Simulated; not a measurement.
# Simulated STM of W(100)-(2x1)-Br, hollow site, part 2 of 3

Wanted: filled- and empty-state images of W(100)-(2x1)-Br, hollow site.

Plane-wave DFT, PBE-D3(BJ), built-in PAW (the session's first sound run).

So far, work function, upper face (eV): step 2 (relaxation) 4.12.

### Step 3. Band densities for the images

This step: plane-wave DFT, PBE-D3(BJ), built-in PAW; Tersoff-Hamann images.

In the Tersoff-Hamann model the current follows the density of the states between the Fermi level and the bias, at the tip's place. That density is a faint tail, so the mesh is dense, empty bands are added and converged tightly, and narrow windows give the spectrum.

The input, input.yaml:

```yaml
crystal:
  lattice:
    - [6.32, 0.0, 0.0]
    - [0.0, 3.16, 0.0]
    - [0.0, 0.0, 25.1304408303]
  atoms:
    - { symbol: W, position: [0.0, 0.0, 0.3382352127] }
    - { symbol: W, position: [0.5, 0.0, 0.3382352127] }
    - { symbol: W, position: [0.25, 0.5, 0.4011071699] }
    - { symbol: W, position: [0.75, 0.5, 0.4011071699] }
    - { symbol: W, position: [-0.0048471205, 0.0, 0.463674017] }
    - { symbol: W, position: [0.5048471205, 0.0, 0.463674017] }
    - { symbol: W, position: [0.25, 0.5, 0.5236231979] }
    - { symbol: W, position: [0.75, 0.5, 0.5301615372] }
    - { symbol: W, position: [0.0273003135, 0.0, 0.5868819111] }
    - { symbol: W, position: [0.4726996865, 0.0, 0.5868819111] }
    - { symbol: Br, position: [0.25, 0.5, 0.6628118411] }
kpoints:
  mp_grid: { grid: [10, 20, 1] }
hamiltonian:
  xc: pbe
  dispersion: d3bj
scf:
  occupations: { method: fermi_dirac, width: 0.05 }
  convergence: { dr2_threshold: 1.0e-09 }
  n_extra_bands: 23
efield:
  axis: 3
  dipole_correction: true
  ramp_position: 0.97
  ramp_width: 0.06
output:
  band_densities:
    - { e_range: [-0.05, 0] }
    - { e_range: [-0.4, 0] }
    - { e_range: [-1.2, 0] }
    - { e_range: [0, 0.05] }
    - { e_range: [0, 0.4] }
    - { e_range: [0, 1.2] }
    - { e_range: [-2.0, -1.8] }
    - { e_range: [-1.8, -1.6] }
    - { e_range: [-1.6, -1.4] }
    - { e_range: [-1.4, -1.2] }
    - { e_range: [-1.2, -1.0] }
    - { e_range: [-1.0, -0.8] }
    - { e_range: [-0.8, -0.6] }
    - { e_range: [-0.6, -0.4] }
    - { e_range: [-0.4, -0.2] }
    - { e_range: [-0.2, 0.0] }
    - { e_range: [0.0, 0.2] }
    - { e_range: [0.2, 0.4] }
    - { e_range: [0.4, 0.6] }
    - { e_range: [0.6, 0.8] }
    - { e_range: [0.8, 1.0] }
    - { e_range: [1.0, 1.2] }
    - { e_range: [1.2, 1.4] }
    - { e_range: [1.4, 1.6] }
    - { e_range: [1.6, 1.8] }
    - { e_range: [1.8, 2.0] }
  band_residual_tolerance: 0.0001
  dos: { projected: true, e_range: [-5, 4] }
  write_potential: true
  write_density: true
  volumetric_format: npy
```

Command:

```bash
$ dft run input.yaml --threads 4 --pin off --max-ram 6144MiB --backend cpu --events-out ev --progress --plain --runs-dir out
```

Numbers of over 12 decimals in the logs are rounded to 6 here.

What it wrote:

```text
[...]
Crystal: 11 atoms, lattice volume = 501.885 Å³
Basis set: ecut = 420 eV, 9837 PW (Γ)
Bands: 97, of which v1, the nominal top of the filled ones, is band 74 counted from 1 (73 counted from 0)
Symmetry: 4 space group operations
[...]
k-points: 66 of 200
[...]
SCF iter   1: F=—  HF=-106628.601570 eV  |F-HF|=—  |Δ(HF+E_count)|=         —  Δρ=6.47e-3  dr2=9.76e-1  ethr=1.77e-3  p=0.026 e·Å  D=9.29e-3 V/Å  ΔV_dip=-0.23 eV  dr2_dipole=2.80e-1  V_vac-E_F(+/−)=4.09/4.32 eV  ⟨swp⟩=9.3  Hψ=31299  notcnv=0  defer=211
[...]
SCF iter  12: F=-106628.540332 eV  HF=-106628.540332 eV  |F-HF|=1.75e-10  |Δ(HF+E_count)|=  6.11e-10  Δρ=1.24e-7  dr2=1.88e-10  ethr=1.00e-12  p=0.010 e·Å  D=3.69e-3 V/Å  ΔV_dip=-0.09 eV  dr2_dipole=2.48e-12  V_vac-E_F(+/−)=4.13/4.22 eV  ⟨swp⟩=18.0  Hψ=25225  notcnv=0
SCF 1 converged in 12 iterations: F = -106628.540332 eV  dr2 = 1.88e-10
[...]
SCF converged after 12 iterations
Free energy (F): -106628.540332 eV
[...]
Internal energy: -106628.460593 eV  (E = F + TS)
E sigma→0 (E₀):  -106628.500463 eV
Entropy (-TS):   -0.079739 eV (-7.249 meV/atom)
Fermi energy:    4.895321 eV
Dipole field:    D = 0.003692 V/Å  (p = 0.010239 e·Å, saw-weighted, corrected)
Work function:   Φ+ = 4.1298 eV   Φ− = 4.2225 eV
[...]
--- Band table (eV; the first three rows and the last of 66) ---
  k-point 0: bands = [... 70 lower, 4.4020, 4.5932, 4.6750, 4.8720, 4.9571, 4.9938, 5.1721, 5.2482, ... 19 higher]
  k-point 1: bands = [... 70 lower, 4.4506, 4.5189, 4.6828, 4.7463, 4.9164, 4.9955, 5.2951, 5.4482, ... 19 higher]
  k-point 2: bands = [... 70 lower, 4.4796, 4.5025, 4.5412, 4.8228, 5.0009, 5.0820, 5.1441, 5.4794, ... 19 higher]
  k-point 65: bands = [... 70 lower, 4.1180, 4.4548, 4.6853, 5.1278, 5.6158, 5.6285, 6.0949, 6.4367, ... 19 higher]
--- Band densities, each state counted as filled ---
  window                                       electrons  max residual (eV)  cut levels
  e_range: [-0.05, 0]                           0.510000             4.2e-6           0
  e_range: [-0.4, 0]                            3.750000             4.2e-6           0
  e_range: [-1.2, 0]                           11.350000             4.2e-6           0
  e_range: [0, 0.05]                            0.370000             9.3e-6           0
  e_range: [0, 0.4]                             3.520000             2.6e-5           0
  e_range: [0, 1.2]                            10.730000             3.9e-5           0
  e_range: [-2, -1.8]                           2.220000             2.8e-6           0
  e_range: [-1.8, -1.6]                         2.180000             2.8e-6           0
  e_range: [-1.6, -1.4]                         2.320000             2.6e-6           0
  e_range: [-1.4, -1.2]                         2.080000             2.8e-6           0
  e_range: [-1.2, -1]                           1.850000             2.8e-6           0
  e_range: [-1, -0.8]                           1.160000             2.9e-6           0
  e_range: [-0.8, -0.6]                         1.900000             3.0e-6           0
  e_range: [-0.6, -0.4]                         2.690000             2.8e-6           0
  e_range: [-0.4, -0.2]                         1.800000             2.9e-6           0
  e_range: [-0.2, 0]                            1.950000             4.2e-6           0
  e_range: [0, 0.2]                             1.710000             1.8e-5           0
  e_range: [0.2, 0.4]                           1.810000             2.6e-5           0
  e_range: [0.4, 0.6]                           1.620000             3.9e-5           0
  e_range: [0.6, 0.8]                           1.620000             3.7e-5           0
  e_range: [0.8, 1]                             2.060000             3.9e-5           0
  e_range: [1, 1.2]                             1.910000             3.4e-5           0
  e_range: [1.2, 1.4]                           2.520000             3.5e-5           0
  e_range: [1.4, 1.6]                           2.480000             3.3e-5           0
  e_range: [1.6, 1.8]                           2.430000             3.5e-5           0
  e_range: [1.8, 2]                             2.940000             3.5e-5           0
```

Wall time 2.2 min (4 threads of Arm Neoverse V2, shared host); peak memory 3.5 GiB; 8.9 min of CPU time.

The column dr2 measures how far the density is from self-consistency, as an energy; F and HF (Harris–Foulkes) agree once it is small.

Numbers from this step:

- energy at zero smearing: -106628.5005 eV
- work function, upper face: 4.130 eV
- work function, lower face: 4.223 eV
- dipole along the normal: 0.01024 e·Å
- decay constant at -0.05 V: 1.218 Å⁻¹
- decay constant at -0.4 V: 1.204 Å⁻¹
- decay constant at -1.2 V: 1.216 Å⁻¹
- decay constant at +0.05 V: 1.196 Å⁻¹
- decay constant at +0.4 V: 1.176 Å⁻¹
- decay constant at +1.2 V: 1.106 Å⁻¹
- step between the vacuum levels: -0.09277 eV

Tip height over the top atom over a1 and a2. Constant current at the density 5.218e-07 e/Å^3, sample bias +0.05 V.

Ten even steps from '0' (3.40 Å) to '9' (3.68 Å):
```
12345555432100000000000
12345565432100000000001
12345666542110000000001
12456666543110000000001
13456777643210000000001
23467887653210000000001
23567888754210000000011
24578998764210000000012
24678998764310000000012
24679999865311000000012
34689999865321000000012
34689999865321000000012
34689999865321000000012
24679999865311000000012
24678998764310000000012
24578998764210000000012
23567888754210000000011
23467887653210000000001
13456777643210000000001
12456666543110000000001
12345666542110000000001
12345565432100000000001
12345555432100000000000
12345555432100000000000
```
Columns: a1 from 0 to 0.978; rows upwards: a2 from 0 to 0.958.

Tip height over the top atom over a1 and a2. Constant current at the density 4.014e-06 e/Å^3, sample bias +0.4 V.

Ten even steps from '0' (3.15 Å) to '9' (3.78 Å):
```
35678888765432100001123
45678888765432100000123
45678888775432100000123
45678998875432100000123
45788998876432100000123
45788999876432100000123
45789999876432100000123
46789999876432100000123
46789999876532100000123
46789999876532100000123
46789999976532100000123
46789999986532100000123
46789999976532100000123
46789999876532100000123
46789999876532100000123
46789999876432100000123
45789999876432100000123
45788999876432100000123
45788998876432100000123
45678998875432100000123
45678888775432100000123
45678888765432100000123
35678888765432100001123
35678888765432100001123
```
Columns: a1 from 0 to 0.978; rows upwards: a2 from 0 to 0.958.

Tip height over the top atom over a1 and a2. Constant current at the density 6.589e-07 e/Å^3, sample bias -0.05 V.

Values in Å, 12 rows by 16 columns, each cell a mean:
```
3.47 3.51 3.56 3.59 3.59 3.57 3.54 3.49 3.45 3.42 3.40 3.39 3.39 3.40 3.42 3.44
3.48 3.52 3.57 3.60 3.60 3.58 3.55 3.50 3.46 3.42 3.40 3.39 3.39 3.39 3.41 3.44
3.48 3.53 3.58 3.61 3.62 3.60 3.56 3.50 3.46 3.41 3.39 3.38 3.38 3.39 3.41 3.44
3.49 3.54 3.59 3.63 3.63 3.61 3.57 3.51 3.46 3.41 3.39 3.37 3.37 3.38 3.41 3.44
3.49 3.55 3.60 3.64 3.64 3.62 3.58 3.52 3.46 3.41 3.38 3.37 3.37 3.38 3.41 3.45
3.49 3.55 3.61 3.64 3.65 3.63 3.58 3.52 3.46 3.41 3.38 3.36 3.36 3.38 3.40 3.45
3.49 3.55 3.61 3.64 3.65 3.63 3.58 3.52 3.46 3.41 3.38 3.37 3.36 3.38 3.40 3.45
3.49 3.54 3.60 3.63 3.64 3.62 3.58 3.51 3.46 3.41 3.38 3.37 3.37 3.38 3.41 3.45
3.48 3.53 3.59 3.62 3.63 3.61 3.57 3.51 3.46 3.41 3.39 3.38 3.38 3.39 3.41 3.44
3.48 3.52 3.57 3.60 3.61 3.59 3.55 3.50 3.46 3.42 3.39 3.38 3.38 3.39 3.41 3.44
3.48 3.52 3.56 3.59 3.60 3.58 3.54 3.49 3.45 3.42 3.40 3.39 3.39 3.40 3.42 3.44
3.47 3.51 3.56 3.58 3.59 3.57 3.54 3.49 3.45 3.42 3.40 3.39 3.39 3.40 3.42 3.44
```
Columns: a1 from 0 to 0.978; rows upwards: a2 from 0 to 0.958.

Tip height over the top atom over a1 and a2. Constant current at the density 1.157e-05 e/Å^3, sample bias -1.2 V.

Values in Å, 12 rows by 16 columns, each cell a mean:
```
3.47 3.57 3.66 3.71 3.73 3.69 3.63 3.52 3.41 3.28 3.20 3.15 3.15 3.19 3.27 3.37
3.47 3.57 3.67 3.72 3.73 3.70 3.63 3.52 3.41 3.28 3.20 3.15 3.15 3.18 3.27 3.37
3.47 3.57 3.67 3.72 3.73 3.70 3.63 3.52 3.40 3.27 3.19 3.14 3.14 3.18 3.26 3.37
3.46 3.57 3.67 3.72 3.73 3.70 3.63 3.52 3.40 3.27 3.19 3.14 3.13 3.17 3.26 3.37
3.46 3.57 3.67 3.72 3.74 3.70 3.63 3.52 3.40 3.26 3.18 3.13 3.13 3.17 3.25 3.36
3.46 3.57 3.67 3.73 3.74 3.70 3.64 3.52 3.40 3.26 3.18 3.13 3.13 3.16 3.25 3.36
3.46 3.57 3.67 3.72 3.74 3.70 3.63 3.52 3.40 3.26 3.18 3.13 3.13 3.16 3.25 3.36
3.46 3.57 3.67 3.72 3.73 3.70 3.63 3.52 3.40 3.27 3.18 3.13 3.13 3.17 3.26 3.36
3.47 3.57 3.67 3.72 3.73 3.70 3.63 3.52 3.40 3.27 3.19 3.14 3.14 3.17 3.26 3.37
3.47 3.57 3.67 3.72 3.73 3.70 3.63 3.52 3.40 3.28 3.19 3.15 3.14 3.18 3.27 3.37
3.47 3.57 3.67 3.72 3.73 3.69 3.63 3.52 3.41 3.28 3.20 3.15 3.15 3.19 3.27 3.37
3.47 3.57 3.66 3.71 3.73 3.69 3.63 3.52 3.41 3.28 3.20 3.15 3.15 3.19 3.27 3.37
```
Columns: a1 from 0 to 0.978; rows upwards: a2 from 0 to 0.958.

Density over a1 and a2. Constant height 3.5 Å over the top atom, sample bias -0.4 V.

Ten even steps from '0' (2.58 × 1e-6 e/Å³) to '9' (8.38 × 1e-6 e/Å³):
```
34678998764321000000112
34678998764321000000112
34678998764321000000112
34678998764321000000112
34678999764321000000012
34678999764321000000012
34678999864321000000012
34679999865321000000012
34679999865321000000012
34679999865321000000012
34679999865321000000012
34679999865321000000012
34679999865321000000012
34679999865321000000012
34679999865321000000012
34679999865321000000012
34678999864321000000012
34678999764321000000012
34678999764321000000012
34678998764321000000112
34678998764321000000112
34678998764321000000112
34678998764321000000112
34678998764321000000112
```
Columns: a1 from 0 to 0.978; rows upwards: a2 from 0 to 0.958.

Local density of states 4 A over the top atom against energy, zero at the Fermi level; values in e/(Å³ eV):

| energy (eV) | mean over the cell | over Br (atom 11) | over W (atom 9) |
| --- | --- | --- | --- |
| -1.90 | 1.1e-6 | 3.1e-6 | 7.4e-7 |
| -1.70 | 1.1e-6 | 2.9e-6 | 7.1e-7 |
| -1.50 | 2.0e-6 | 5.5e-6 | 1.4e-6 |
| -1.30 | 2.8e-6 | 7.0e-6 | 2.1e-6 |
| -1.10 | 1.6e-6 | 3.6e-6 | 1.3e-6 |
| -0.90 | 1.8e-6 | 4.0e-6 | 1.5e-6 |
| -0.70 | 2.4e-6 | 4.4e-6 | 2.1e-6 |
| -0.50 | 4.0e-6 | 5.9e-6 | 3.8e-6 |
| -0.30 | 5.0e-6 | 8.6e-6 | 4.6e-6 |
| -0.10 | 2.4e-6 | 3.1e-6 | 2.3e-6 |
| -0.03 | 3.9e-6 | 5.3e-6 | 3.6e-6 |
| 0.03 | 3.2e-6 | 4.6e-6 | 2.8e-6 |
| 0.10 | 2.6e-6 | 4.3e-6 | 2.2e-6 |
| 0.30 | 3.6e-6 | 7.3e-6 | 3.0e-6 |
| 0.50 | 5.5e-6 | 1.1e-5 | 4.7e-6 |
| 0.70 | 6.6e-6 | 1.4e-5 | 5.6e-6 |
| 0.90 | 1.0e-5 | 2.1e-5 | 8.6e-6 |
| 1.10 | 4.8e-6 | 9.1e-6 | 4.5e-6 |
| 1.30 | 1.1e-5 | 2.6e-5 | 8.9e-6 |
| 1.50 | 1.6e-5 | 2.8e-5 | 1.5e-5 |
| 1.70 | 3.0e-5 | 4.3e-5 | 2.9e-5 |
| 1.90 | 5.0e-5 | 7.2e-5 | 4.7e-5 |

States from -1.2 to 0 eV. Planar mean of the window's density against height over the top atom:

```
height over the top atom (Å)  planar mean of the window's density (e/Å³)
                        1.50                                     0.00129
                        1.75                                      7.3e-4
                        2.00                                      4.1e-4
                        2.25                                      2.3e-4
                        2.50                                      1.3e-4
                        2.75                                      7.0e-5
                        3.00                                      3.9e-5
                        3.25                                      2.1e-5
                        3.50                                      1.2e-5
                        3.75                                      6.3e-6
                        4.00                                      3.4e-6
                        4.25                                      1.9e-6
                        4.50                                      1.0e-6
                        4.75                                      5.5e-7
                        5.00                                      3.0e-7
                        5.25                                      1.6e-7
                        5.50                                      8.9e-8
                        5.75                                      4.8e-8
                        6.00                                      2.6e-8
                        6.25                                      1.5e-8
                        6.50                                      8.0e-9
                        6.75                                      4.5e-9
```

Projected DOS per atom over height of the atomic layer and energy from the Fermi level. Layers: W2 W2 W2 W2 W2 Br from below.

Ten even steps from '0' (0.10 states/eV) to '9' (2.17 states/eV), each cell a mean:
```
486750
356671
245561
345550
855440
744240
524140
512150
812050
911150
721360
421240
533350
544340
645450
555551
586842
133433
133433
675532
222100
135317
```
Columns: height of the atomic layer (Å) from 8.5 to 16.7 (not evenly spaced); rows upwards: energy from the Fermi level (eV) from -4.97 to 3.36.

Band density in the ca plane at fractional y = 0.500, with atoms of W and Br within 0.2 Å of it.

Ten steps, logarithmic in the rise over the least value, from '0' (-0.04 × 1e-3 Å⁻³) to '9' (4.60 × 1e-3 Å⁻³), each cell a mean:
```
99876566777665554467886544332211111111111111
88777788877655666566766544332211111111111111
76677899976555678655555544332211111111111111
55666799974445777665555544332211111111111111
65666799974445777665555544332211111111111111
76677899976555678655555544332211111111111111
88777778877655666566766544332211111111111111
99876566777665554467886544332211111111111111
99875556777766544468887544332221111111111111
99887777787766655678886434443221111111111111
78888889987667877877765554554321111111111111
66677899975568988887645764665322111111111111
55566798864569988876525760665422111111111111
66677899975568988887645764665322111111111111
78888888987667877877765554554321111111111111
99887767787766655678886434443221111111111111
99875556777766544468887544332221111111111111
```
Columns run along c (16.0 Å, from fractional 0.31 to 0.94 of the cell), rows up along a (6.3 Å). Atoms in or near the plane, at fractional coordinates: W at (0.40, 0.25), W at (0.40, 0.75), W at (0.52, 0.25), W at (0.53, 0.75), Br at (0.66, 0.25).

Band density in the ca plane at fractional y = 0.500, with atoms of W and Br within 0.2 Å of it.

Values in units of 1e-2 Å⁻³, 9 rows by 16 columns, each cell a mean:
```
2.5 1.3 0.7 0.8 0.7 0.7 0.7 1.0 0.5 0.1 0.0 0.0 0.0 0.0 0.0 0.0
1.0 1.1 2.0 1.1 0.7 1.8 1.3 0.6 0.4 0.1 0.0 0.0 0.0 0.0 0.0 0.0
0.8 0.9 2.1 1.1 0.7 1.9 1.5 0.6 0.3 0.1 0.0 0.0 0.0 0.0 0.0 0.0
2.1 1.3 0.9 0.8 0.7 0.9 0.8 0.9 0.5 0.1 0.0 0.0 0.0 0.0 0.0 0.0
3.2 1.2 0.4 0.7 0.7 0.4 0.5 1.5 0.5 0.2 0.1 0.0 0.0 0.0 0.0 0.0
1.6 1.3 1.5 1.1 0.8 1.1 1.1 1.0 0.4 0.3 0.2 0.0 0.0 0.0 0.0 0.0
0.6 0.9 2.3 1.3 1.1 2.4 1.8 0.5 0.9 0.3 0.3 0.0 0.0 0.0 0.0 0.0
1.3 1.3 1.8 1.2 0.9 1.5 1.3 0.9 0.4 0.4 0.2 0.0 0.0 0.0 0.0 0.0
3.0 1.2 0.5 0.8 0.7 0.4 0.5 1.5 0.5 0.2 0.1 0.0 0.0 0.0 0.0 0.0
```
Columns run along c (16.0 Å, from fractional 0.31 to 0.94 of the cell), rows up along a (6.3 Å). Atoms in or near the plane, at fractional coordinates: W at (0.40, 0.25), W at (0.40, 0.75), W at (0.52, 0.25), W at (0.53, 0.75), Br at (0.66, 0.25).

Band density in the ca plane at fractional y = 0.500, with atoms of W and Br within 0.2 Å of it.

Ten steps, logarithmic in the rise over the least value, from '0' (-0.01 Å⁻³) to '9' (0.12 Å⁻³), each cell a mean:
```
88877666677777666777777655544444444444444444
78888877877777777887776655444444444444444444
77788998987778999988766655444444444444444444
66777899986678999987766555444444444444444444
66777899986678999987766555444444444444444444
77788998987778999988766655444444444444444444
78888877877777777887776655444444444444444444
88877666677777666777777655544444444444444444
88877666667777666667777655544444444444444444
88887766777777766677776555554444444444444444
77788888887778888887765666655444444444444444
67778999987778999987656765665544444444444444
66777899977779989987656760676544444444444444
67778999987778999987655765665544444444444444
77788888887778888887765666655444444444444444
88887766777777766677776555554444444444444444
88877666667777666667777655544444444444444444
```
Columns run along c (16.0 Å, from fractional 0.31 to 0.94 of the cell), rows up along a (6.3 Å). Atoms in or near the plane, at fractional coordinates: W at (0.40, 0.25), W at (0.40, 0.75), W at (0.52, 0.25), W at (0.53, 0.75), Br at (0.66, 0.25).

By hand: a state at energy E under a flat barrier decays with κ = 0.512 √(barrier in eV) Å⁻¹. For the window at +0.05 V the mean barrier is 4.13 − (+0.03) = 4.10 eV, so κ = 1.04 Å⁻¹ for states at the zone centre; the fit gives 1.20 Å⁻¹. It is larger, as for states with momentum along the surface, which decay faster.

Over the biases and setpoints the corrugation runs from 0.29 to 0.90 Å.

[end of part 2 of 3]

[Logs are printed without paths, hosts, clocks, repeated set-up lines and the standing remarks that a program may print on its own settings, such as how far it seeks lower states.]

[Hosts, paths, dates, database ids (printed as entryN), source tags and the programs' standing remarks are cut or masked in the printed files.]
